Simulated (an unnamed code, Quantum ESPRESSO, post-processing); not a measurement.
## Ballistic transmission: Al chain with one bond drawn out by 1.5 Å

The cell holds 12 atoms: 12 Al. Its edges and angles: a = 7.500 Å, b = 7.500 Å, c = 30.300 Å, α = 90.0°, β = 90.0°, γ = 90.0°. Regions: left lead, 6 atoms (6 Al); right lead, 6 atoms (6 Al). Vacuum lies along a and b. The structure is stacked along c, and the current runs across the ab planes.

| Quantity | Value |
| --- | --- |
| method | plane-wave DFT, PBEsol, GBRV ultrasoft pseudopotentials (and 3 further levels or steps) |
| program | Quantum ESPRESSO 7.5, the unnamed code and post-processing |
| settings of one run | cutoff 34 Ry, smearing, Marzari-Vanderbilt smearing, smearing width 0.01 Ry, SCF threshold 1.00e-7 Ry, gbrv-pbesol-1.5 potentials, 1×1×3 k-mesh, mpi ranks 2, pools 1, omp threads 1 |
| notes | The geometry is as built, not relaxed, and the leads are short. |
| conductance from T at the Fermi level, a cell (G₀ = 2e²/h) | 0.332 G₀ |
| lead channels per spin | 2.00 |
| the same conductance by the unnamed code | 0.247 G₀ |

The junction conducts 0.332 G₀ a cell at the Fermi level (PBEsol, GBRV ultrasoft). At the Fermi level the junction passes 17 % of what the leads offer.

Measured cost of this study's runs, whether or not they are used above (PBEsol, Al, 12 atoms), on shared hosts:

| program | run | k-mesh | cutoff | hardware | wall time |
| --- | --- | --- | --- | --- | --- |
| unnamed code | SCF and transmission | 1×1×4 | 420 eV | 2 threads of Arm Neoverse V2 | 40 s |

Each time is that of one step. Some steps read the files of earlier runs, which need not all be listed here.

[Hosts, paths, dates, database ids (printed as entryN), source tags and the programs' standing remarks are cut or masked in the printed files.]

[Maps of the electrostatic potential energy from the unnamed code leave out the sawtooth potential of an applied field or a dipole correction, so their vacuum need not be flat; planar profiles and work functions include it.]
